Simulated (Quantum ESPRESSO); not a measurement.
# Bi2Se3 quintuple layer, 1 layer, stepped through biaxial strain, part 2 of 7

Wanted: a table for Bi2Se3 quintuple layer, 1 layer against biaxial strain, and what can be fitted to it.

Quantum ESPRESSO 7.5; plane-wave DFT, PBE, GBRV ultrasoft pseudopotentials.

So far. Step 2 (Relaxing cell and ions of the reference):  The last row is no step: it is a fresh SCF in the final cell with a new plane-wave basis, -0 meV from the row before.

## 3. Relaxing the ions, -4 %

The input, m0.relax.in:

```
&control
  prefix = 'm0.relax'
  outdir = './out'
  pseudo_dir = './pseudo'
  nstep = 40
  forc_conv_thr = 0.0003
  calculation = 'relax'
  tstress = .true.
/
&system
  ibrav = 0
  nat = 5
  ntyp = 2
  ecutwfc = 50
  ecutrho = 250
  occupations = 'smearing'
  smearing = 'fd'
  degauss = 0.002
/
&electrons
  conv_thr = 1e-09
  mixing_beta = 0.4
  electron_maxstep = 120
  mixing_mode = 'plain'
/
&ions
/
ATOMIC_SPECIES
  Se  78.9710  se_pbe_v1.uspp.F.UPF
  Bi  208.9804  bi_pbe_v1.uspp.F.UPF
CELL_PARAMETERS angstrom
  4.01648201472000 0.00000000000000 0.00000000000000
  -2.00824100736000 3.47837545824000 0.00000000000000
  0.00000000000000 0.00000000000000 22.20000000000000
ATOMIC_POSITIONS crystal
  Se  0.333333333300 0.666666666700 0.341662791100
  Bi  0.666666666700 0.333333333300 0.412034437000
  Se  0.000000000000 0.000000000000 0.500000000000
  Bi  0.333333333300 0.666666666700 0.587965563000
  Se  0.666666666700 0.333333333300 0.658337208900
K_POINTS automatic
  12 12 1 0 0 0
```

On the command line:

```sh
$ OMP_NUM_THREADS=1 mpirun -n 4 pw.x -nk 4 -in m0.relax.in > m0.relax.out
```

Output:

```text
[banner, memory and clock lines left out]
Program PWSCF v.7.5 starts
[citation notice left out]

[...]
Message from routine setup:
[...]
bravais-lattice index     =            0
     lattice parameter (alat)  =       7.5901  a.u.
     unit-cell volume          =    2093.0127 (a.u.)^3
     number of atoms/cell      =            5
     number of atomic types    =            2
     number of electrons       =        48.00
     number of Kohn-Sham states=           29
     kinetic-energy cutoff     =      50.0000  Ry
     charge density cutoff     =     250.0000  Ry
     scf convergence threshold =      1.0E-09
     mixing beta               =       0.4000
     number of iterations used =            8  plain     mixing
     energy convergence thresh.=      1.0E-04
     force convergence thresh. =      3.0E-04
     Exchange-correlation= SLA  PW   PBE  PBE
                           (   1   4   3   4   0   0   0)
     nstep                     =           40

[...]
PseudoPot. # 1 for Se read from file:
     ./pseudo/se_pbe_v1.uspp.F.UPF
     Pseudo is Ultrasoft + core correction, Zval =  6.0
     Generated by new atomic code, or converted to UPF format
     Using radial grid of  877 points,  6 beta functions with:
                l(1) =   0
                l(2) =   0
                l(3) =   1
                l(4) =   1
                l(5) =   2
                l(6) =   2
     Q(r) pseudized with  8 coefficients,  rinner =    1.300   1.300   1.300
                                                       1.300   1.300

     PseudoPot. # 2 for Bi read from file:
     ./pseudo/bi_pbe_v1.uspp.F.UPF
     Pseudo is Ultrasoft + core correction, Zval = 15.0
     Generated by new atomic code, or converted to UPF format
     Using radial grid of  899 points,  6 beta functions with:
                l(1) =   0
                l(2) =   0
                l(3) =   1
                l(4) =   1
                l(5) =   2
                l(6) =   2
     Q(r) pseudized with  6 coefficients,  rinner =    1.000   1.000   1.000
                                                       1.000   1.000

     atomic species   valence    mass     pseudopotential
     Se                6.00    78.97100     Se( 1.00)
     Bi               15.00   208.98040     Bi( 1.00)

     12 Sym. Ops., with inversion, found

[...]
number of k points=    19  Fermi-Dirac smearing, width (Ry)=  0.0020
[...]
Dense  grid:   139621 G-vectors     FFT dimensions: (  40,  40, 216)

     Smooth grid:    99933 G-vectors     FFT dimensions: (  36,  36, 192)

     Check: negative core charge=   -0.000001

     Initial potential from superposition of free atoms

     starting charge      45.9997, renormalised to      48.0000

     negative rho (up, down):  9.085E-02 0.000E+00
     Starting wfcs are   30 randomized atomic wfcs

     per-process dynamical memory:   125.2 Mb

     Self-consistent Calculation

     iteration #  1     ecut=    50.00 Ry     beta= 0.40
     Davidson diagonalization with overlap
     ethr =  1.00E-02,  avg # of iterations =  2.6

     negative rho (up, down):  8.614E-02 0.000E+00

     total energy              =    -501.30906205 Ry
     estimated scf accuracy    <       0.91766884 Ry

     iteration #  2     ecut=    50.00 Ry     beta= 0.40
[...]
negative rho (up, down):  8.587E-02 0.000E+00

[...]
total energy              =    -501.42571540 Ry
     estimated scf accuracy    <       0.20242449 Ry

     iteration #  3     ecut=    50.00 Ry     beta= 0.40
[...]
negative rho (up, down):  8.638E-02 0.000E+00

[...]
total energy              =    -501.43235816 Ry
     estimated scf accuracy    <       0.41144062 Ry

     iteration #  4     ecut=    50.00 Ry     beta= 0.40
[...]
negative rho (up, down):  8.680E-02 0.000E+00

[...]
total energy              =    -501.48103963 Ry
     estimated scf accuracy    <       0.00913294 Ry

     iteration #  5     ecut=    50.00 Ry     beta= 0.40
[...]
negative rho (up, down):  8.727E-02 0.000E+00

[...]
total energy              =    -501.48193294 Ry
     estimated scf accuracy    <       0.00106287 Ry

     iteration #  6     ecut=    50.00 Ry     beta= 0.40
[...]
negative rho (up, down):  8.738E-02 0.000E+00

[...]
total energy              =    -501.48208175 Ry
     estimated scf accuracy    <       0.00018933 Ry

[...]
iteration #  9     ecut=    50.00 Ry     beta= 0.40
[...]
negative rho (up, down):  8.739E-02 0.000E+00

[...]
total energy              =    -501.48215198 Ry
     estimated scf accuracy    <       0.00000134 Ry

     iteration # 10     ecut=    50.00 Ry     beta= 0.40
[...]
negative rho (up, down):  8.739E-02 0.000E+00

[...]
total energy              =    -501.48215203 Ry
     estimated scf accuracy    <       0.00000017 Ry

     iteration # 11     ecut=    50.00 Ry     beta= 0.40
[...]
negative rho (up, down):  8.739E-02 0.000E+00

[...]
total energy              =    -501.48215211 Ry
     estimated scf accuracy    <       0.00000002 Ry

     iteration # 12     ecut=    50.00 Ry     beta= 0.40
[...]
negative rho (up, down):  8.739E-02 0.000E+00

[...]
End of self-consistent calculation

          k = 0.0000 0.0000 0.0000 ( 12581 PWs)   bands (ev):

   -22.3959 -22.3959 -22.3942 -22.3942 -22.3731 -22.3702 -22.3598 -22.3598
   -22.3574 -22.3574 -13.9459 -13.4540 -12.1437  -9.0475  -7.7009  -1.7983
    -1.0563  -1.0563  -0.8616  -0.8616  -0.6113  -0.4114  -0.4114  -0.0894
     1.3119   2.5548   2.5548   3.1266   3.5259

          k = 0.0000 0.0962 0.0000 ( 12561 PWs)   bands (ev):

   -22.3970 -22.3951 -22.3934 -22.3917 -22.3718 -22.3688 -22.3614 -22.3602
   -22.3589 -22.3575 -13.8768 -13.3882 -12.1040  -9.0562  -7.7972  -1.9849
    -1.5385  -1.3173  -1.2582  -0.9577  -0.9520  -0.3806  -0.1877   0.2463
     1.7585   2.3135   2.6754   3.2337   3.6403

[...]
the Fermi energy is     0.8299 ev

!    total energy              =    -501.48215212 Ry
     estimated scf accuracy    <          1.1E-10 Ry
     smearing contrib. (-TS)   =      -0.00000000 Ry
     internal energy E=F+TS    =    -501.48215212 Ry

     The total energy is F=E-TS. E is the sum of the following terms:
     one-electron contribution =   -1691.37610348 Ry
     hartree contribution      =     859.44786708 Ry
     xc contribution           =    -218.46667140 Ry
     ewald contribution        =     548.91275568 Ry

     convergence has been achieved in  12 iterations

     negative rho (up, down):  8.739E-02 0.000E+00

     Forces acting on atoms (cartesian axes, Ry/au):

     atom    1 type  1   force =     0.00000000    0.00000000   -0.02606976
     atom    2 type  2   force =    -0.00000000   -0.00000000    0.01158637
     atom    3 type  1   force =     0.00000000    0.00000000    0.00000000
     atom    4 type  2   force =    -0.00000000   -0.00000000   -0.01158637
     atom    5 type  1   force =     0.00000000    0.00000000    0.02606976

     Total force =     0.040345     Total SCF correction =     0.000051

     Computing stress (Cartesian axis) and pressure

     negative rho (up, down):  8.739E-02 0.000E+00
          total   stress  (Ry/bohr**3)                   (kbar)     P=       24.46
   0.00018712   0.00000000   0.00000000           27.53        0.00        0.00
   0.00000000   0.00018712   0.00000000            0.00       27.53        0.00
   0.00000000  -0.00000000   0.00012467            0.00       -0.00       18.34

     BFGS Geometry Optimization
     Energy error            =      1.6E-03 Ry
     Gradient error          =      2.6E-02 Ry/Bohr

     number of scf cycles    =   1
     number of bfgs steps    =   0

     energy             new  =    -501.4821521202 Ry

     new trust radius        =       0.0260697596 bohr
     new conv_thr            =       0.0000000010 Ry

ATOMIC_POSITIONS (crystal)
Se               0.3333333333        0.6666666667        0.3410413712
Bi               0.6666666667        0.3333333333        0.4123106192
Se               0.0000000000        0.0000000000        0.5000000000
Bi               0.3333333333        0.6666666667        0.5876893808
Se               0.6666666667        0.3333333333        0.6589586288

[...]
NEW-OLD atomic charge density approx. for the potential

     Check: negative core charge=   -0.000001

     negative rho (up, down):  8.717E-02 0.000E+00

     per-process dynamical memory:   130.9 Mb

[...]
!    total energy              =    -501.48354060 Ry
[...]
Total force =     0.029058     Total SCF correction =     0.000074
[...]
number of bfgs steps    =   1
[...]
energy             new  =    -501.4835406008 Ry
[...]
new trust radius        =       0.0286767356 bohr
[...]
!    total energy              =    -501.48454724 Ry
[...]
Total force =     0.020432     Total SCF correction =     0.000020
[...]
number of bfgs steps    =   2
[...]
energy             new  =    -501.4845472435 Ry
[...]
new trust radius        =       0.0430151033 bohr
[...]
!    total energy              =    -501.48545292 Ry
[...]
Total force =     0.015903     Total SCF correction =     0.000041
[...]
number of bfgs steps    =   3
[...]
energy             new  =    -501.4854529152 Ry
[...]
new trust radius        =       0.0506231376 bohr
[...]
!    total energy              =    -501.48607750 Ry
[...]
Total force =     0.019249     Total SCF correction =     0.000044
[...]
number of bfgs steps    =   4
[...]
energy             new  =    -501.4860774987 Ry
[...]
new trust radius        =       0.0446385790 bohr
[...]
!    total energy              =    -501.48662552 Ry
[...]
Total force =     0.020768     Total SCF correction =     0.000042
[...]
number of bfgs steps    =   5
[...]
energy             new  =    -501.4866255243 Ry
[...]
new trust radius        =       0.0491024369 bohr
[...]
!    total energy              =    -501.48730007 Ry
[...]
Total force =     0.017851     Total SCF correction =     0.000029
[...]
number of bfgs steps    =   6
[...]
energy             new  =    -501.4873000694 Ry
[...]
new trust radius        =       0.0590379663 bohr
[...]
!    total energy              =    -501.48787055 Ry
[...]
Total force =     0.007848     Total SCF correction =     0.000013
[...]
number of bfgs steps    =   7
[...]
energy             new  =    -501.4878705502 Ry
[...]
new trust radius        =       0.0131324479 bohr
[...]
Self-consistent Calculation

     iteration #  1     ecut=    50.00 Ry     beta= 0.40
     Davidson diagonalization with overlap
     ethr =  1.00E-06,  avg # of iterations =  4.2

     negative rho (up, down):  8.505E-02 0.000E+00

     total energy              =    -501.48782287 Ry
     estimated scf accuracy    <       0.00025457 Ry

[...]
iteration #  9     ecut=    50.00 Ry     beta= 0.40
[...]
negative rho (up, down):  8.501E-02 0.000E+00

[...]
End of self-consistent calculation

          k = 0.0000 0.0000 0.0000 ( 12581 PWs)   bands (ev):

   -22.4201 -22.4201 -22.4192 -22.4192 -22.3920 -22.3895 -22.3782 -22.3782
   -22.3769 -22.3769 -13.6705 -13.2220 -12.0313  -9.1884  -7.9556  -1.9466
    -0.8225  -0.8225  -0.6939  -0.6388  -0.6388  -0.2331  -0.2331  -0.0043
     1.4783   2.6210   2.6210   3.1720   3.4775

          k = 0.0000 0.0962 0.0000 ( 12561 PWs)   bands (ev):

   -22.4207 -22.4198 -22.4176 -22.4167 -22.3907 -22.3881 -22.3799 -22.3787
   -22.3785 -22.3771 -13.6034 -13.1585 -11.9931  -9.1911  -8.0304  -2.0260
    -1.4026  -1.1677  -1.0080  -0.8246  -0.7349  -0.2167  -0.1709   0.2994
     1.8967   2.4012   2.7199   3.1914   3.5750

[...]
the Fermi energy is     0.9373 ev

!    total energy              =    -501.48794895 Ry
     estimated scf accuracy    <          7.1E-12 Ry
     smearing contrib. (-TS)   =      -0.00000000 Ry
     internal energy E=F+TS    =    -501.48794895 Ry

     The total energy is F=E-TS. E is the sum of the following terms:
     one-electron contribution =   -1625.12259533 Ry
     hartree contribution      =     826.32105144 Ry
     xc contribution           =    -218.33539177 Ry
     ewald contribution        =     515.64898671 Ry

     convergence has been achieved in   9 iterations

     negative rho (up, down):  8.501E-02 0.000E+00

     Forces acting on atoms (cartesian axes, Ry/au):

     atom    1 type  1   force =     0.00000000    0.00000000    0.00117734
     atom    2 type  2   force =     0.00000000    0.00000000   -0.00100393
     atom    3 type  1   force =     0.00000000    0.00000000    0.00000000
     atom    4 type  2   force =    -0.00000000   -0.00000000    0.00100393
     atom    5 type  1   force =     0.00000000    0.00000000   -0.00117734

     Total force =     0.002188     Total SCF correction =     0.000001

     Computing stress (Cartesian axis) and pressure

     negative rho (up, down):  8.501E-02 0.000E+00
          total   stress  (Ry/bohr**3)                   (kbar)     P=       10.91
   0.00011337  -0.00000000  -0.00000000           16.68       -0.00       -0.00
  -0.00000000   0.00011337   0.00000000           -0.00       16.68        0.00
  -0.00000000   0.00000000  -0.00000415           -0.00        0.00       -0.61

     Energy error            =      7.8E-05 Ry
     Gradient error          =      1.2E-03 Ry/Bohr

     number of scf cycles    =   9
     number of bfgs steps    =   8

     energy             old  =    -501.4878705502 Ry
     energy             new
```

Wall time 6.7 min (4 MPI ranks of Arm Neoverse V2, shared host); peak memory 1 GiB.

Step by step:

| step | energy less that of the first step (eV) | largest force (eV/Å) |
| --- | --- | --- |
| 1 | 0.0000 | 0.6703 |
| 2 | -0.0189 | 0.5153 |
| 3 | -0.0326 | 0.3691 |
| 4 | -0.0449 | 0.2221 |
| 5 | -0.0534 | 0.3494 |
| 6 | -0.0609 | 0.3707 |
| 7 | -0.0700 | 0.3028 |
| 8 | -0.0778 | 0.1138 |
| 9 | -0.0789 | 0.0303 |
| 10 | -0.0790 | 0.0028 |

The atoms that moved most (Å):

| atom | dx | dy | dz | length |
| --- | --- | --- | --- | --- |
| Se5 | 0.000 | 0.000 | 0.149 | 0.149 |
| Se1 | 0.000 | 0.000 | -0.149 | 0.149 |
| Bi2 | 0.000 | 0.000 | -0.066 | 0.066 |
| Bi4 | 0.000 | 0.000 | 0.066 | 0.066 |

The relaxation lowers the energy by 16 meV an atom.

This step gave:

| Quantity | Value |
| --- | --- |
| free energy | -6823.0913 eV |
| Fermi energy | 0.9446 eV |

(Part 2 of 7 ends here.)

[Logs are printed without paths, hosts, clocks, repeated set-up lines and the standing remarks that a program may print on its own settings, such as how far it seeks lower states.]

[Hosts, paths, dates, database ids (printed as entryN), source tags and the programs' standing remarks are cut or masked in the printed files.]

[Maps of the electrostatic potential energy from the unnamed code leave out the sawtooth potential of an applied field or a dipole correction, so their vacuum need not be flat; planar profiles and work functions include it.]
